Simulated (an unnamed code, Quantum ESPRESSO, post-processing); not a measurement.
# 1T-CaF2, 2 layers, AB stacking in a field-effect set-up, part 4 of 8

Wanted: induced charge and band edges of 1T-CaF2, 2 layers, AB stacking beside a charged plate.

Quantum ESPRESSO 7.5; plane-wave DFT, LDA, GBRV ultrasoft pseudopotentials; geometry by the unnamed code with PAW datasets.

So far. Step 3 (Ground state: neutral sheet, no gate): The run needed 24 iterations to bring the estimated error under 1e-07 Ry. Step 6 (Band structure: neutral sheet, no gate): Along this path the valence top lies between Γ and M and the conduction bottom at Γ.

## Step 7: Self-consistent run: charge -0.0444 e against a gate

gate = .true. adds a charged plate at zgate that balances tot_charge; a barrier (block_1 to block_2, block_height) keeps the electrons off it, and dipfield leaves the far side free of field. Negative tot_charge adds electrons. The total energies that the log prints beside a gate are not used here.

g1.in reads:

```
&control
  prefix = 'g1'
  outdir = './out'
  pseudo_dir = './pseudo'
  calculation = 'scf'
  tprnfor = .true.
  tefield = .true.
  dipfield = .true.
  gate = .true.
/
&system
  ibrav = 0
  nat = 6
  ntyp = 2
  ecutwfc = 40
  ecutrho = 200
  occupations = 'smearing'
  smearing = 'fd'
  degauss = 0.004
  edir = 3
  emaxpos = 0.188166
  eopreg = 0.01
  eamp = 0.0
  zgate = 0.200166
  block = .true.
  block_1 = 0.131144
  block_2 = 0.269189
  block_height = 2.0
  tot_charge = -0.0444
  nbnd = 30
/
&electrons
  conv_thr = 1e-07
  mixing_beta = 0.4
  electron_maxstep = 120
  mixing_mode = 'local-TF'
  startingpot = 'file'
/
ATOMIC_SPECIES
  F   18.9984  f_lda_v1.4.uspp.F.UPF
  Ca  40.0780  ca_lda_v1.uspp.F.UPF
CELL_PARAMETERS angstrom
  3.71760397327160 0.00000000000000 0.00000000000000
  -1.85880198663580 3.21953948206317 -0.00000000000000
  0.00000000000000 -0.00000000000000 28.97589045900000
ATOMIC_POSITIONS crystal
  F   0.666666666667 0.333333333333 0.412265980106
  Ca  0.000000000000 0.000000000000 0.443100215094
  F   0.333333333333 0.666666666667 0.472933245501
  F   0.000000000000 0.000000000000 0.527066751513
  Ca  0.333333333333 0.666666666667 0.556899780819
  F   0.666666666667 0.333333333333 0.587734026968
K_POINTS automatic
  12 12 1 0 0 0
```

Launch:

```
$ cp -r out/g0.save out/g1.save
$ OMP_NUM_THREADS=1 mpirun -n 4 pw.x -nk 4 -in g1.in > g1.out
```

Output:

```text
[banner, memory and clock lines left out]
Program PWSCF v.7.5 starts
[citation notice left out]

[...]
Message from routine setup:
[...]
bravais-lattice index     =            0
     lattice parameter (alat)  =       7.0253  a.u.
     unit-cell volume          =    2340.4010 (a.u.)^3
     number of atoms/cell      =            6
     number of atomic types    =            2
     number of electrons       =        48.04
     number of Kohn-Sham states=           30
     kinetic-energy cutoff     =      40.0000  Ry
     charge density cutoff     =     200.0000  Ry
     scf convergence threshold =      1.0E-07
     mixing beta               =       0.4000
     number of iterations used =            8  local-TF  mixing
     Exchange-correlation= SLA  PZ   NOGX NOGC
                           (   1   1   0   0   0   0   0)

[...]
PseudoPot. # 1 for F  read from file:
     ./pseudo/f_lda_v1.4.uspp.F.UPF
     Pseudo is Ultrasoft, Zval =  7.0
     Generated by new atomic code, or converted to UPF format
     Using radial grid of  799 points,  4 beta functions with:
                l(1) =   0
                l(2) =   0
                l(3) =   1
                l(4) =   1
     Q(r) pseudized with  8 coefficients,  rinner =    0.950   0.950   0.950

     PseudoPot. # 2 for Ca read from file:
     ./pseudo/ca_lda_v1.uspp.F.UPF
     Pseudo is Ultrasoft + core correction, Zval = 10.0
     Generated by new atomic code, or converted to UPF format
     Using radial grid of  845 points,  6 beta functions with:
                l(1) =   0
                l(2) =   0
                l(3) =   1
                l(4) =   1
                l(5) =   2
                l(6) =   2
     Q(r) pseudized with  8 coefficients,  rinner =    1.500   1.500   1.500
                                                       1.500   1.500

     atomic species   valence    mass     pseudopotential
     F                 7.00    18.99840     F ( 1.00)
     Ca               10.00    40.07800     Ca( 1.00)

      6 Sym. Ops. (no inversion) found ( 6 have fractional translation)

                                    s                        frac. trans.

      isym =  1     identity

 cryst.   s( 1) = (     1          0          0      )
                  (     0          1          0      )
                  (     0          0          1      )

 cart.    s( 1) = (  1.0000000  0.0000000  0.0000000 )
                  (  0.0000000  1.0000000  0.0000000 )
                  (  0.0000000  0.0000000  1.0000000 )

      isym =  2     120 deg rotation - cryst. axis [0,0,1]

 cryst.   s( 2) = (     0          1          0      )
                  (    -1         -1          0      )
                  (     0          0          1      )

 cart.    s( 2) = ( -0.5000000 -0.8660254  0.0000000 )
                  (  0.8660254 -0.5000000  0.0000000 )
                  (  0.0000000  0.0000000  1.0000000 )

      isym =  3     120 deg rotation - cryst. axis [0,0,-1]

 cryst.   s( 3) = (    -1         -1          0      )
                  (     1          0          0      )
                  (     0          0          1      )

 cart.    s( 3) = ( -0.5000000  0.8660254  0.0000000 )
                  ( -0.8660254 -0.5000000  0.0000000 )
                  (  0.0000000  0.0000000  1.0000000 )

      isym =  4     inv. 180 deg rotation - cart. axis [1,0,0]

 cryst.   s( 4) = (    -1          0          0      )
                  (     1          1          0      )
                  (     0          0          1      )

 cart.    s( 4) = ( -1.0000000  0.0000000  0.0000000 )
                  (  0.0000000  1.0000000  0.0000000 )
                  (  0.0000000  0.0000000  1.0000000 )

      isym =  5     inv. 180 deg rotation - cryst. axis [0,1,0]

 cryst.   s( 5) = (     1          1          0      )
                  (     0         -1          0      )
                  (     0          0          1      )

 cart.    s( 5) = (  0.5000000  0.8660254  0.0000000 )
                  (  0.8660254 -0.5000000  0.0000000 )
                  (  0.0000000  0.0000000  1.0000000 )

      isym =  6     inv. 180 deg rotation - cryst. axis [1,1,0]

 cryst.   s( 6) = (     0         -1          0      )
                  (    -1          0          0      )
                  (     0          0          1      )

 cart.    s( 6) = (  0.5000000 -0.8660254  0.0000000 )
                  ( -0.8660254 -0.5000000  0.0000000 )
                  (  0.0000000  0.0000000  1.0000000 )

[...]
number of k points=    19  Fermi-Dirac smearing, width (Ry)=  0.0040
[...]
Dense  grid:   111679 G-vectors     FFT dimensions: (  36,  36, 250)

     Smooth grid:    79967 G-vectors     FFT dimensions: (  30,  30, 225)

     Adding charged plate to compensate the charge of the system - add_gatefield
     see PRB 89, 245406 (2014), works only for 2D systems perpendicular to z
                                i.e. 3rd lattice vector is (0,0,c)

        prefactor of the potential in [Ha a.u.]:    -0.006527
               position of the gate within cell:     0.20017
         ion-gate + gate-gate contribution to the total energy:    -7.066798
                         gate-gate contribution:     0.002645

        Adding potential to prevent charge spilling into region of the gate
[...]
Dipole               -0.4296 Ry au,         -1.0919 Debye
[...]
total energy              =    -350.83762989 Ry
     estimated scf accuracy    <       0.00000030 Ry

     iteration # 18     ecut=    40.00 Ry     beta= 0.40
[...]
[...]
------------------
[...]
negative rho (up, down):  3.565E-04 0.000E+00

[...]
Dipole               -0.4298 Ry au,         -1.0926 Debye
[...]
total energy              =    -350.83762987 Ry
     estimated scf accuracy    <       0.00000012 Ry

     iteration # 19     ecut=    40.00 Ry     beta= 0.40
[...]
[...]
------------------
[...]
negative rho (up, down):  3.428E-04 0.000E+00

[...]
Dipole               -0.4303 Ry au,         -1.0936 Debye
[...]
End of self-consistent calculation

          k = 0.0000 0.0000 0.0000 (  9933 PWs)   bands (ev):

   -41.3964 -41.2874 -25.5818 -24.8991 -24.7025 -24.5213 -22.5723 -22.5723
   -22.4617 -22.4617 -22.3837 -22.0783  -7.8268  -7.7332  -7.7332  -7.2895
    -7.2895  -6.9851  -6.3704  -6.2759  -6.2759  -6.0796  -6.0275  -6.0275
     0.7520   1.4963   2.7529   3.0065   3.2634   3.5120

     occupation numbers
     1.0000   1.0000   1.0000   1.0000   1.0000   1.0000   1.0000   1.0000
     1.0000   1.0000   1.0000   1.0000   1.0000   1.0000   1.0000   1.0000
     1.0000   1.0000   1.0000   1.0000   1.0000   1.0000   1.0000   1.0000
     0.8639   0.0000   0.0000   0.0000   0.0000   0.0000

          k = 0.0000 0.0962 0.0000 (  9919 PWs)   bands (ev):

   -41.3940 -41.2850 -25.5835 -24.9463 -24.7168 -24.5285 -22.5774 -22.5323
   -22.4668 -22.4380 -22.3698 -22.0993  -7.8385  -7.7182  -7.7111  -7.2571
    -7.2525  -7.0309  -6.3768  -6.3097  -6.2983  -6.0453  -6.0361  -6.0308
     0.8793   1.6080   2.7893   3.0787   3.2177   3.3808

     occupation numbers
     1.0000   1.0000   1.0000   1.0000   1.0000   1.0000   1.0000   1.0000
     1.0000   1.0000   1.0000   1.0000   1.0000   1.0000   1.0000   1.0000
     1.0000   1.0000   1.0000   1.0000   1.0000   1.0000   1.0000   1.0000
     0.3797   0.0000   0.0000   0.0000   0.0000   0.0000

[...]
the Fermi energy is     0.8525 ev

!    total energy              =    -350.83762989 Ry
     estimated scf accuracy    <       0.00000003 Ry
     smearing contrib. (-TS)   =      -0.00026186 Ry
     internal energy E=F+TS    =    -350.83736803 Ry

     The total energy is F=E-TS. E is the sum of the following terms:
     one-electron contribution =   -3916.90254619 Ry
     hartree contribution      =    1968.10687155 Ry
     xc contribution           =     -60.38376815 Ry
     ewald contribution        =    1665.40787866 Ry
     electric field correction =       0.00099399 Ry
     gate field correction     =      -7.06679789 Ry

     convergence has been achieved in  19 iterations

     negative rho (up, down):  3.428E-04 0.000E+00

     Forces acting on atoms (cartesian axes, Ry/au):

     atom    1 type  1   force =     0.00000000    0.00000000    0.01231447
     atom    2 type  2   force =     0.00000000    0.00000000    0.01243952
     atom    3 type  1   force =    -0.00000000   -0.00000000   -0.00391308
     atom    4 type  1   force =     0.00000000    0.00000000    0.00128254
     atom    5 type  2   force =     0.00000000    0.00000000   -0.00485662
     atom    6 type  1   force =     0.00000000    0.00000000   -0.01726683
     The non-local contrib.  to forces
     atom    1 type  1   force =     0.00000000    0.00000000    0.38309583
     atom    2 type  2   force =     0.00000000    0.00000000   -0.02451230
     atom    3 type  1   force =     0.00000000   -0.00000000   -0.13557552
     atom    4 type  1   force =     0.00000000    0.00000000    0.11910888
     atom    5 type  2   force =     0.00000000    0.00000000    0.02402765
     atom    6 type  1   force =     0.00000000   -0.00000000   -0.41538575
     The ionic contribution  to forces
     atom    1 type  1   force =    -0.00000000    0.00000000  -58.53643159
     atom    2 type  2   force =    -0.00000000    0.00000000  -55.14908934
     atom    3 type  1   force =     0.00000000   -0.00000000  -17.14422254
     atom    4 type  1   force =    -0.00000000    0.00000000   17.14422264
     atom    5 type  2   force =     0.00000000   -0.00000000   55.14908667
     atom    6 type  1   force =    -0.00000000    0.00000000   58.53643417
     The local contribution  to forces
     atom    1 type  1   force =    -0.00000000    0.00000000   58.08060841
     atom    2 type  2   force =    -0.00000000   -0.00000000   55.07317940
     atom    3 type  1   force =     0.00000000   -0.00000000   17.20201149
     atom    4 type  1   force =     0.00000000    0.00000000  -17.32595436
     atom    5 type  2   force =     0.00000000   -0.00000000  -55.26196725
     atom    6 type  1   force =    -0.00000000    0.00000000  -58.19102471
     The core correction contribution to forces
     atom    1 type  1   force =     0.00000000    0.00000000    0.00000000
     atom    2 type  2   force =     0.00000000    0.00000000   -0.00072802
     atom    3 type  1   force =     0.00000000    0.00000000    0.00000000
     atom    4 type  1   force =     0.00000000    0.00000000    0.00000000
     atom    5 type  2   force =    -0.00000000    0.00000000    0.00048264
     atom    6 type  1   force =     0.00000000    0.00000000    0.00000000
     The Hubbard contrib.    to forces
     atom    1 type  1   force =     0.00000000    0.00000000    0.00000000
     atom    2 type  2   force =     0.00000000    0.00000000    0.00000000
     atom    3 type  1   force =     0.00000000    0.00000000    0.00000000
     atom    4 type  1   force =     0.00000000    0.00000000    0.00000000
     atom    5 type  2   force =     0.00000000    0.00000000    0.00000000
     atom    6 type  1   force =     0.00000000    0.00000000    0.00000000
     The SCF correction term to forces
     atom    1 type  1   force =     0.00000000   -0.00000000    0.00003046
     atom    2 type  2   force =    -0.00000000    0.00000000    0.00021807
     atom    3 type  1   force =    -0.00000001   -0.00000000   -0.00005070
     atom    4 type  1   force =    -0.00000001    0.00000000   -0.00012571
     atom    5 type  2   force =    -0.00000000    0.00000000   -0.00014760
     atom    6 type  1   force =    -0.00000001   -0.00000000   -0.00023447

     Gate contribution to forces:
     atom    1 type  1   force =    -0.00000000    0.00000000    0.05261480
     atom    2 type  2   force =    -0.00000000    0.00000000    0.06711390
     atom    3 type  1   force =    -0.00000000    0.00000000    0.04152763
     atom    4 type  1   force =    -0.00000000    0.00000000    0.03163453
     atom    5 type  2   force =    -0.00000000    0.00000000    0.03740348
     atom    6 type  1   force =    -0.00000000    0.00000000    0.02054736

     Total force =     0.025398     Total SCF correction =     0.000379

[...]
```

Numbers from this step:

```
Fermi energy : 0.8525 eV
```

The run needed 19 iterations to bring the estimated error under 1e-07 Ry.

## Step 8: Density by pp.x

g1.rho.in reads:

```
&inputpp
  prefix = 'g1'
  outdir = './out'
  filplot = 'g1.rho.dat'
  plot_num = 0
/
```

Launch:

```
$ OMP_NUM_THREADS=1 mpirun -n 4 pp.x -in g1.rho.in > g1.rho.out
```

Numbers from this step:

```
electrons by integration : 48.04 e
```

The density integrates to 48.044 electrons, as the 48.04 of the input ask.

## Step 9: Potential by pp.x

The potential should show the barrier, the kink at the plate, the step of the dipole correction and a flat far side.

g1.pot.in reads:

```
&inputpp
  prefix = 'g1'
  outdir = './out'
  filplot = 'g1.pot.dat'
  plot_num = 11
/
```

Launch:

```
$ OMP_NUM_THREADS=1 mpirun -n 4 pp.x -in g1.pot.in > g1.pot.out
```

Output:

```text
[banner, memory and clock lines left out]
Program POST-PROC v.7.5 starts
[citation notice left out]

[...]
./out/g1.save/

[...]
negative rho (up, down):  3.428E-04 0.000E+00

     Adding external electric field

     Computed dipole along edir(3) :
        Dipole               -0.4303 Ry au,         -1.0936 Debye
        Dipole field         -0.0023 Ry au,

        Potential amp.        0.2505 Ry
        Total length         54.2089 bohr

     Calling punch_plot, plot_num =  11

     Adding external electric field

     Computed dipole along edir(3) :
        Dipole               -0.4303 Ry au,         -1.0936 Debye
        Dipole field         -0.0023 Ry au,

        Potential amp.        0.2505 Ry
        Total length         54.2089 bohr

     Writing data to file  g1.pot.dat
     Message from routine chdens:
     namelist plot not found or invalid, exiting
```

Electrostatic potential energy of an electron, with the sawtooth; zero at the Fermi level. Potential energy, planar mean against z:

```tsv
z (Å)	potential energy, planar mean (eV)
0	2.27
1	2.27
2	2.27
3	2.27
4	21.1
5	29.5
6	26.2
7	26.8
8	0.307
9	0.959
10	1.52
11	1.42
12	-8.15
13	-12.8
14	-3.94
15	-4.29
16	-12.9
17	-7.82
18	1.78
19	2.26
20	2.27
21	2.27
22	2.27
23	2.27
24	2.27
25	2.27
26	2.27
27	2.27
28	2.27
```

## Step 10: Induced charge

The planar mean by z:

z (Å), planar mean (e/Å³) and a bar from the least value:
```
        6    0.00000 ##
        7    0.00000 ##
        8    0.00008 ###
        9    0.00041 #########
       10    0.00096 ##################
       11    0.00162 ##############################
       12    0.00064 #############
       13   -0.00009 
       14    0.00017 ####
       15    0.00009 ###
       16    0.00000 ##
       17    0.00000 #
       18    0.00004 ##
       19    0.00003 ##
       20    0.00001 ##
       21    0.00000 ##
       22    0.00000 ##
       23    0.00000 ##
```

The running integral, electrons below z by z:

```tsv
z (Å)	running integral, electrons below z (e/Å²)
7	1.6e-7
8	2.4e-5
9	2.7e-4
10	9.6e-4
11	0.00232
12	0.00340
13	0.00346
14	0.00346
15	0.00356
16	0.00364
17	0.00362
18	0.00365
19	0.00369
20	0.00370
21	0.00371
22	0.00371
23	0.00371
24	0.00371
25	0.00371
26	0.00371
27	0.00371
28	0.00371
```

[end of part 4 of 8]

[Logs are printed without paths, hosts, clocks, repeated set-up lines and the standing remarks that a program may print on its own settings, such as how far it seeks lower states.]

[Hosts, paths, dates, database ids (printed as entryN), source tags and the programs' standing remarks are cut or masked in the printed files.]

[Maps of the electrostatic potential energy from the unnamed code leave out the sawtooth potential of an applied field or a dipole correction, so their vacuum need not be flat; planar profiles and work functions include it.]
